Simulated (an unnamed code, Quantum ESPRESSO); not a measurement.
# Evanescent states of SrHfO3, cubic perovskite type, lattice constant set to 4.077 Å, part 2 of 4

Wanted: the complex band structure of SrHfO3, cubic perovskite type, lattice constant set to 4.077 Å, as for a tunnel barrier.

Quantum ESPRESSO 7.5; plane-wave DFT, LDA, JTH PAW pseudopotentials; cross-check by the unnamed code with PAW datasets.

So far. Step 2 (Self-consistent run): The run needed 11 iterations to bring the estimated error under 1e-09 Ry.

The structure was built from a prototype and need not be the compound's stable phase.

### 3. Complex band structure

Level of this step: complex band structure by pwcond; plane-wave DFT, LDA, JTH PAW pseudopotentials (Quantum ESPRESSO).

ikind = 0 solves one period of the crystal for all kz, real and complex, at each energy and k across. ewind and epsproj trim the two-dimensional plane-wave basis; nz1 sets the subslabs.

Contents of cbs.in:

```
&inputcond
  outdir = './out'
  prefixl = 'scf'
  band_file = 'cbs'
  ikind = 0
  ewind = 4.0
  epsproj = 1e-05
  nz1 = 7
  energy0 = 4.93
  denergy = -0.17
/
4
  0.00000000 0.00000000 1.00000000
  0.50000000 0.00000000 1.00000000
  0.50000000 0.50000000 1.00000000
  0.25000000 0.00000000 1.00000000
42
```

Launch:

```
$ OMP_NUM_THREADS=1 mpirun -n 2 pwcond.x -in cbs.in > cbs.out
```

Log:

```text
[banner, memory and clock lines left out]
Program PWCOND v.7.5 starts

          URL

     ./out/scf.save/
     file Sr.LDA_PW-JTH.UPF: wavefunction(s)  5S 0P 4D 0D renormalized
     file O.LDA_PW-JTH.UPF: wavefunction(s)  0S 2P 0P renormalized
     file Hf.LDA_PW-JTH.UPF: wavefunction(s)  5S 5P 6P 5D 0D renormalized

     IMPORTANT: XC functional enforced from input :
     Exchange-correlation= PW
                           (   1   4   0   0   0   0   0)
     Any further DFT definition will be discarded
     Please, verify this is what you really want

     Check: negative core charge=   -0.000003
     Reading collected, re-writing distributed wavefunctions

===== INPUT FILE containing the left lead =====

     GEOMETRY:

     lattice parameter (alat)  =       7.7044  a.u.
     the volume                =     457.3185 (a.u.)^3
     the cross section         =      59.3580 (a.u.)^2
     l of the unit cell        =       1.0000 (alat)
     number of atoms/cell      =            5
     number of atomic types    =            3

     crystal axes: (cart. coord. in units of alat)
               a(1) = (  1.0000  0.0000  0.0000 )
               a(2) = (  0.0000  1.0000  0.0000 )
               a(3) = (  0.0000  0.0000  1.0000 )

   Cartesian axes

     site n.     atom                  positions (alat units)
          1        Sr     tau(  1)=(  0.0000  0.0000  1.0000  )
          2        O      tau(  2)=(  0.5000  0.5000  1.0000  )
          3        Hf     tau(  3)=(  0.5000  0.5000  0.5000  )
          4        O      tau(  4)=(  0.5000  0.0000  0.5000  )
          5        O      tau(  5)=(  0.0000  0.5000  0.5000  )

     nr1s                      =           36
     nr2s                      =           36
     nr3s                      =           36
     nr1sx                     =           36
     nr2sx                     =           36
     nr3sx                     =           36
     nr1                       =           48
     nr2                       =           48
     nr3                       =           48
     nr1x                      =           48
     nr2x                      =           48
     nr3x                      =           48

 _______________________________
  Radii of nonlocal spheres:

     type       ibeta     ang. mom.          radius (alat units)
       Sr         1         0                    0.2853
       Sr         2         0                    0.2853
       Sr         3         1                    0.2853
       Sr         4         1                    0.2853
       Sr         5         2                    0.2853
       Sr         6         2                    0.2853
       O          1         0                    0.1834
       O          2         0                    0.1834
       O          3         1                    0.1834
       O          4         1                    0.1834
       Hf         1         0                    0.3108
       Hf         2         0                    0.3108
       Hf         3         1                    0.3108
       Hf         4         1                    0.3108
       Hf         5         2                    0.3108
       Hf         6         2                    0.3108
----- General information -----

----- Complex band structure calculation -----

     nrx                       =           36
     nry                       =           36
     nz1                       =            7

     energy0               =         4.9E+00
     denergy               =        -1.7E-01
     nenergy               =         42
     ecut2d                =         4.5E+01
     ewind                 =         4.0E+00
     epsproj               =         1.0E-05

     number of k_|| points=    4
                       cryst. coord.
        k(    1) = (   0.0000000   0.0000000), wk =   0.2500000
        k(    2) = (   0.5000000   0.0000000), wk =   0.2500000
        k(    3) = (   0.5000000   0.5000000), wk =   0.2500000
        k(    4) = (   0.2500000   0.0000000), wk =   0.2500000
----- Information about left lead -----

     nocros                   =           26
     noins                    =           34
     norb                     =           86
     norbf                    =           86
     nrz                      =           36

      iorb      type   ibeta   ang. mom.   m       position (alat)
        1        1       1        0        1   taunew(   1)=(  0.0000  0.0000  0.0000)
        2        1       2        0        1   taunew(   2)=(  0.0000  0.0000  0.0000)
        3        1       3        1        1   taunew(   3)=(  0.0000  0.0000  0.0000)
        4        1       3        1        2   taunew(   4)=(  0.0000  0.0000  0.0000)
        5        1       3        1        3   taunew(   5)=(  0.0000  0.0000  0.0000)
        6        1       4        1        1   taunew(   6)=(  0.0000  0.0000  0.0000)
        7        1       4        1        2   taunew(   7)=(  0.0000  0.0000  0.0000)
        8        1       4        1        3   taunew(   8)=(  0.0000  0.0000  0.0000)
        9        1       5        2        1   taunew(   9)=(  0.0000  0.0000  0.0000)
       10        1       5        2        2   taunew(  10)=(  0.0000  0.0000  0.0000)
       11        1       5        2        3   taunew(  11)=(  0.0000  0.0000  0.0000)
       12        1       5        2        4   taunew(  12)=(  0.0000  0.0000  0.0000)
       13        1       5        2        5   taunew(  13)=(  0.0000  0.0000  0.0000)
       14        1       6        2        1   taunew(  14)=(  0.0000  0.0000  0.0000)
       15        1       6        2        2   taunew(  15)=(  0.0000  0.0000  0.0000)
       16        1       6        2        3   taunew(  16)=(  0.0000  0.0000  0.0000)
       17        1       6        2        4   taunew(  17)=(  0.0000  0.0000  0.0000)
       18        1       6        2        5   taunew(  18)=(  0.0000  0.0000  0.0000)
       19        2       1        0        1   taunew(  19)=(  0.5000  0.5000  0.0000)
       20        2       2        0        1   taunew(  20)=(  0.5000  0.5000  0.0000)
       21        2       3        1        1   taunew(  21)=(  0.5000  0.5000  0.0000)
       22        2       3        1        2   taunew(  22)=(  0.5000  0.5000  0.0000)
       23        2       3        1        3   taunew(  23)=(  0.5000  0.5000  0.0000)
       24        2       4        1        1   taunew(  24)=(  0.5000  0.5000  0.0000)
       25        2       4        1        2   taunew(  25)=(  0.5000  0.5000  0.0000)
       26        2       4        1        3   taunew(  26)=(  0.5000  0.5000  0.0000)
       27        3       1        0        1   taunew(  27)=(  0.5000  0.5000  0.5000)
       28        3       2        0        1   taunew(  28)=(  0.5000  0.5000  0.5000)
       29        3       3        1        1   taunew(  29)=(  0.5000  0.5000  0.5000)
       30        3       3        1        2   taunew(  30)=(  0.5000  0.5000  0.5000)
       31        3       3        1        3   taunew(  31)=(  0.5000  0.5000  0.5000)
       32        3       4        1        1   taunew(  32)=(  0.5000  0.5000  0.5000)
       33        3       4        1        2   taunew(  33)=(  0.5000  0.5000  0.5000)
       34        3       4        1        3   taunew(  34)=(  0.5000  0.5000  0.5000)
       35        3       5        2        1   taunew(  35)=(  0.5000  0.5000  0.5000)
       36        3       5        2        2   taunew(  36)=(  0.5000  0.5000  0.5000)
       37        3       5        2        3   taunew(  37)=(  0.5000  0.5000  0.5000)
       38        3       5        2        4   taunew(  38)=(  0.5000  0.5000  0.5000)
       39        3       5        2        5   taunew(  39)=(  0.5000  0.5000  0.5000)
       40        3       6        2        1   taunew(  40)=(  0.5000  0.5000  0.5000)
       41        3       6        2        2   taunew(  41)=(  0.5000  0.5000  0.5000)
       42        3       6        2        3   taunew(  42)=(  0.5000  0.5000  0.5000)
       43        3       6        2        4   taunew(  43)=(  0.5000  0.5000  0.5000)
       44        3       6        2        5   taunew(  44)=(  0.5000  0.5000  0.5000)
       45        2       1        0        1   taunew(  45)=(  0.5000  0.0000  0.5000)
       46        2       2        0        1   taunew(  46)=(  0.5000  0.0000  0.5000)
       47        2       3        1        1   taunew(  47)=(  0.5000  0.0000  0.5000)
       48        2       3        1        2   taunew(  48)=(  0.5000  0.0000  0.5000)
       49        2       3        1        3   taunew(  49)=(  0.5000  0.0000  0.5000)
       50        2       4        1        1   taunew(  50)=(  0.5000  0.0000  0.5000)
       51        2       4        1        2   taunew(  51)=(  0.5000  0.0000  0.5000)
       52        2       4        1        3   taunew(  52)=(  0.5000  0.0000  0.5000)
       53        2       1        0        1   taunew(  53)=(  0.0000  0.5000  0.5000)
       54        2       2        0        1   taunew(  54)=(  0.0000  0.5000  0.5000)
       55        2       3        1        1   taunew(  55)=(  0.0000  0.5000  0.5000)
       56        2       3        1        2   taunew(  56)=(  0.0000  0.5000  0.5000)
       57        2       3        1        3   taunew(  57)=(  0.0000  0.5000  0.5000)
       58        2       4        1        1   taunew(  58)=(  0.0000  0.5000  0.5000)
       59        2       4        1        2   taunew(  59)=(  0.0000  0.5000  0.5000)
       60        2       4        1        3   taunew(  60)=(  0.0000  0.5000  0.5000)
       61        1       1        0        1   taunew(  61)=(  0.0000  0.0000  1.0000)
       62        1       2        0        1   taunew(  62)=(  0.0000  0.0000  1.0000)
       63        1       3        1        1   taunew(  63)=(  0.0000  0.0000  1.0000)
       64        1       3        1        2   taunew(  64)=(  0.0000  0.0000  1.0000)
       65        1       3        1        3   taunew(  65)=(  0.0000  0.0000  1.0000)
       66        1       4        1        1   taunew(  66)=(  0.0000  0.0000  1.0000)
       67        1       4        1        2   taunew(  67)=(  0.0000  0.0000  1.0000)
       68        1       4        1        3   taunew(  68)=(  0.0000  0.0000  1.0000)
       69        1       5        2        1   taunew(  69)=(  0.0000  0.0000  1.0000)
       70        1       5        2        2   taunew(  70)=(  0.0000  0.0000  1.0000)
       71        1       5        2        3   taunew(  71)=(  0.0000  0.0000  1.0000)
       72        1       5        2        4   taunew(  72)=(  0.0000  0.0000  1.0000)
       73        1       5        2        5   taunew(  73)=(  0.0000  0.0000  1.0000)
       74        1       6        2        1   taunew(  74)=(  0.0000  0.0000  1.0000)
       75        1       6        2        2   taunew(  75)=(  0.0000  0.0000  1.0000)
       76        1       6        2        3   taunew(  76)=(  0.0000  0.0000  1.0000)
       77        1       6        2        4   taunew(  77)=(  0.0000  0.0000  1.0000)
       78        1       6        2        5   taunew(  78)=(  0.0000  0.0000  1.0000)
       79        2       1        0        1   taunew(  79)=(  0.5000  0.5000  1.0000)
       80        2       2        0        1   taunew(  80)=(  0.5000  0.5000  1.0000)
       81        2       3        1        1   taunew(  81)=(  0.5000  0.5000  1.0000)
       82        2       3        1        2   taunew(  82)=(  0.5000  0.5000  1.0000)
       83        2       3        1        3   taunew(  83)=(  0.5000  0.5000  1.0000)
       84        2       4        1        1   taunew(  84)=(  0.5000  0.5000  1.0000)
       85        2       4        1        2   taunew(  85)=(  0.5000  0.5000  1.0000)
       86        2       4        1        3   taunew(  86)=(  0.5000  0.5000  1.0000)
 ngper, shell number =          213          31
 ngper, n2d =          213         122
---  E-Ef =    4.9300000  k =    0.0000000   0.0000000
---  ie =          1  ik =          1
 Nchannels of the left tip =            3
 Right moving states:
   k1(2pi/a)   k2(2pi/a)   E-Ef (eV)
   0.1078259   0.0000000   4.9300000
   0.2395139  -0.0000000   4.9300000
   0.2395139  -0.0000000   4.9300000
 Left moving states:
   k1(2pi/a)   k2(2pi/a)   E-Ef (eV)
  -0.1078259   0.0000000   4.9300000
  -0.2395139  -0.0000000   4.9300000
  -0.2395139  -0.0000000   4.9300000

---  E-Ef =    4.7600000  k =    0.0000000   0.0000000
---  ie =          2  ik =          1
 Nchannels of the left tip =            3
 Right moving states:
   k1(2pi/a)   k2(2pi/a)   E-Ef (eV)
   0.0626908   0.0000000   4.7600000
   0.2196746  -0.0000000   4.7600000
   0.2196746  -0.0000000   4.7600000
 Left moving states:
   k1(2pi/a)   k2(2pi/a)   E-Ef (eV)
  -0.0626908   0.0000000   4.7600000
  -0.2196746  -0.0000000   4.7600000
  -0.2196746  -0.0000000   4.7600000
[... further energies and points left out ...]
---  E-Ef =   -1.8700000  k =    0.2500000   0.0000000
---  ie =         41  ik =          4
 Nchannels of the left tip =            2
 Right moving states:
   k1(2pi/a)   k2(2pi/a)   E-Ef (eV)
  -0.0838492   0.0000000  -1.8700000
  -0.2107452   0.0000000  -1.8700000
 Left moving states:
   k1(2pi/a)   k2(2pi/a)   E-Ef (eV)
   0.0838492   0.0000000  -1.8700000
   0.2107452   0.0000000  -1.8700000

---  E-Ef =   -2.0400000  k =    0.2500000   0.0000000
---  ie =         42  ik =          4
 Nchannels of the left tip =            2
 Right moving states:
   k1(2pi/a)   k2(2pi/a)   E-Ef (eV)
  -0.1339793   0.0000000  -2.0400000
  -0.2860882   0.0000000  -2.0400000
 Left moving states:
   k1(2pi/a)   k2(2pi/a)   E-Ef (eV)
   0.1339793   0.0000000  -2.0400000
   0.2860882   0.0000000  -2.0400000

Note: The following floating-point exceptions are signalling: IEEE_UNDERFLOW_FLAG IEEE_DENORMAL
Note: The following floating-point exceptions are signalling: IEEE_UNDERFLOW_FLAG IEEE_DENORMAL
```

Numbers from this step:

```
peak of the smallest κ at the zone centre : 0.291 Å⁻¹
energy of the peak at the zone centre     : 2.21 eV
peak of the smallest κ at (1/2, 0)        : 0.33 Å⁻¹
peak of the smallest κ at (1/4, 0)        : 0.321 Å⁻¹
```

K across = (0, 0) in the cell's reciprocal vectors; values within 0.0025 1/Å of each other count once, columns are sorted by size at each energy, a dash where no further value was kept. Table of Im kz of the slowest decaying states by energy, zero at the highest filled level of the SCF mesh:

```csv
energy (eV),decay 1 (Å⁻¹),decay 2 (Å⁻¹),decay 3 (Å⁻¹)
-2.04,0.312,0.935,1.40
-1.87,0.159,0.193,0.36
-1.70,0.231,0.499,0.916
-1.53,0.282,0.596,0.906
-1.36,0.323,0.685,0.895
-1.02,0.086,0.107,0.382
-0.85,0.2,0.23,0.405
-0.68,0.269,0.295,0.423
-0.51,0.336,0.339,0.395
-0.34,0.373,0.426,0.452
-0.17,0.071,0.181,0.399
0.00,0.121,0.261,0.419
0.17,0.153,0.294,0.436
0.34,0.177,0.313,0.449
0.68,0.214,0.334,0.468
0.85,0.228,0.339,0.474
1.02,0.241,0.341,0.479
1.19,0.252,0.341,0.481
1.36,0.261,0.34,0.483
1.53,0.269,0.336,0.483
1.70,0.276,0.331,0.481
1.87,0.282,0.323,0.479
2.04,0.287,0.314,0.475
2.21,0.291,0.304,0.47
2.55,0.276,0.296,0.456
2.72,0.258,0.297,0.448
2.89,0.238,0.296,0.438
3.06,0.213,0.293,0.426
3.23,0.183,0.289,0.413
3.40,0.144,0.282,0.35
3.57,0.083,0.205,0.272
3.74,0.259,0.363,0.39
3.91,0.242,0.342,0.374
4.25,0.046,0.19,0.289
4.42,0.149,0.215,0.254
4.59,0.085,0.212,0.234
4.76,0.153,0.167,0.321
4.93,0.016,0.348,0.374
```

K across = (0, 0) in the cell's reciprocal vectors. Re kz of states that move upwards against energy, zero at the highest filled level of the SCF mesh:

```csv
energy (eV),channel 1 (Å⁻¹),channel 2 (Å⁻¹),channel 3 (Å⁻¹),channel 4 (Å⁻¹),channel 5 (Å⁻¹),channel 6 (Å⁻¹)
-2.04,-0.687,-0.687,-0.515,-0.176,-0.176,-0.0601
-1.70,-0.598,-0.442,-0.442,-0.396,-,-
-1.36,-0.325,-0.313,-0.269,-0.269,-,-
-1.02,-0.243,-,-,-,-,-
-0.68,-0.171,-,-,-,-,-
-0.34,-0.283,-0.283,-0.0733,-,-,-
0.00,-,-,-,-,-,-
0.34,-,-,-,-,-,-
0.68,-,-,-,-,-,-
1.02,-,-,-,-,-,-
1.36,-,-,-,-,-,-
1.87,-,-,-,-,-,-
2.21,-,-,-,-,-,-
2.55,-,-,-,-,-,-
2.89,-,-,-,-,-,-
3.23,-,-,-,-,-,-
3.57,-,-,-,-,-,-
3.91,0.152,0.152,0.385,-,-,-
4.25,0.238,0.238,-,-,-,-
4.59,0.307,0.307,-,-,-,-
4.93,0.166,0.369,0.369,-,-,-
```

K across = (1/2, 0) in the cell's reciprocal vectors; values within 0.0025 1/Å of each other count once, columns are sorted by size at each energy, a dash where no further value was kept. Im kz of the slowest decaying states against energy, zero at the highest filled level of the SCF mesh:

```csv
energy (eV),decay 1 (Å⁻¹),decay 2 (Å⁻¹),decay 3 (Å⁻¹)
-2.04,0.15,0.172,0.182
-1.87,0.068,0.297,0.328
-1.70,0.281,0.423,0.453
-1.53,0.199,0.473,0.61
-1.36,0.217,0.433,0.511
-1.02,0.404,0.469,0.568
-0.85,0.459,0.589,0.707
-0.68,0.504,0.607,0.754
-0.51,0.541,0.622,0.792
-0.34,0.087,0.17,0.573
-0.17,0.134,0.25,0.601
0.00,0.164,0.294,0.626
0.17,0.191,0.307,0.323
0.34,0.211,0.343,0.438
0.68,0.243,0.368,0.574
0.85,0.256,0.375,0.584
1.02,0.267,0.379,0.592
1.19,0.278,0.382,0.597
1.36,0.287,0.382,0.602
1.53,0.295,0.381,0.604
1.70,0.303,0.378,0.605
1.87,0.309,0.374,0.606
2.04,0.315,0.368,0.605
2.21,0.321,0.361,0.603
2.55,0.33,0.342,0.597
2.72,0.33,0.334,0.592
2.89,0.317,0.337,0.587
3.06,0.301,0.34,0.581
3.23,0.283,0.342,0.574
3.40,0.263,0.344,0.566
3.57,0.238,0.346,0.557
3.74,0.209,0.347,0.548
3.91,0.173,0.348,0.537
4.25,0.348,0.513,0.613
4.42,0.348,0.499,0.603
4.59,0.347,0.484,0.593
4.76,0.346,0.467,0.582
4.93,0.344,0.448,0.556
```

K across = (1/2, 1/2) in the cell's reciprocal vectors; values within 0.0025 1/Å of each other count once, columns are sorted by size at each energy, a dash where no further value was kept. Im kz of the slowest decaying states against energy, zero at the highest filled level of the SCF mesh:

```csv
energy (eV),decay 1 (Å⁻¹),decay 2 (Å⁻¹),decay 3 (Å⁻¹)
-2.04,0.16,0.542,1.03
-1.87,0.151,0.56,1.04
-1.70,0.125,0.576,1.04
-1.53,0.065,0.59,1.04
-1.36,0.603,1.04,1.13
-1.02,0.626,1.03,1.04
-0.85,0.04,0.636,0.977
-0.68,0.107,0.645,0.908
-0.51,0.144,0.653,0.821
-0.34,0.172,0.661,0.699
-0.17,0.194,0.48,0.667
0.00,0.025,0.049,0.213
0.17,0.191,0.23,0.573
0.34,0.245,0.264,0.684
0.68,0.27,0.361,0.692
0.85,0.28,0.396,0.695
1.02,0.29,0.426,0.698
1.19,0.298,0.452,0.7
1.36,0.306,0.474,0.702
1.53,0.313,0.493,0.703
1.70,0.32,0.51,0.704
1.87,0.326,0.524,0.704
2.04,0.331,0.535,0.704
2.21,0.336,0.544,0.704
2.55,0.344,0.557,0.701
2.72,0.348,0.56,0.699
2.89,0.351,0.561,0.697
3.06,0.353,0.561,0.694
3.23,0.356,0.559,0.691
3.40,0.357,0.556,0.687
3.57,0.359,0.55,0.682
3.74,0.36,0.544,0.678
3.91,0.361,0.535,0.672
4.25,0.361,0.514,0.66
4.42,0.361,0.501,0.653
4.59,0.36,0.485,0.646
4.76,0.359,0.468,0.638
4.93,0.357,0.449,0.614
```

K across = (1/4, 0) in the cell's reciprocal vectors; values within 0.0025 1/Å of each other count once, columns are sorted by size at each energy, a dash where no further value was kept. Im kz of the slowest decaying states against energy, zero at the highest filled level of the SCF mesh:

```csv
energy (eV),decay 1 (Å⁻¹),decay 2 (Å⁻¹),decay 3 (Å⁻¹)
-2.04,0.081,0.244,0.514
-1.87,0.134,0.391,0.409
-1.53,0.02,0.043,0.141
-1.36,0.191,0.268,0.627
-1.02,0.028,0.422,0.434
-0.85,0.016,0.485,0.509
-0.68,0.428,0.523,0.536
-0.34,0.056,0.11,0.357
-0.17,0.119,0.228,0.401
0.00,0.155,0.278,0.43
0.17,0.182,0.309,0.45
0.34,0.203,0.329,0.465
0.68,0.236,0.352,0.485
0.85,0.25,0.358,0.491
1.02,0.262,0.362,0.495
1.36,0.282,0.362,0.499
1.53,0.29,0.359,0.499
1.87,0.304,0.349,0.495
2.04,0.31,0.342,0.491
2.21,0.316,0.332,0.487
2.55,0.309,0.325,0.474
2.72,0.294,0.328,0.466
3.06,0.257,0.334,0.446
3.23,0.233,0.336,0.434
3.57,0.17,0.339,0.405
3.74,0.122,0.34,0.388
3.91,0.34,0.369,0.538
4.25,0.321,0.338,0.485
4.42,0.291,0.336,0.455
4.76,0.209,0.327,0.39
4.93,0.134,0.246,0.32
```

(Continued in part 3 of 4.)

[Logs are printed without paths, hosts, clocks, repeated set-up lines and the standing remarks that a program may print on its own settings, such as how far it seeks lower states.]

[Hosts, paths, dates, database ids (printed as entryN), source tags and the programs' standing remarks are cut or masked in the printed files.]

[Maps of the electrostatic potential energy from the unnamed code leave out the sawtooth potential of an applied field or a dipole correction, so their vacuum need not be flat; planar profiles and work functions include it.]
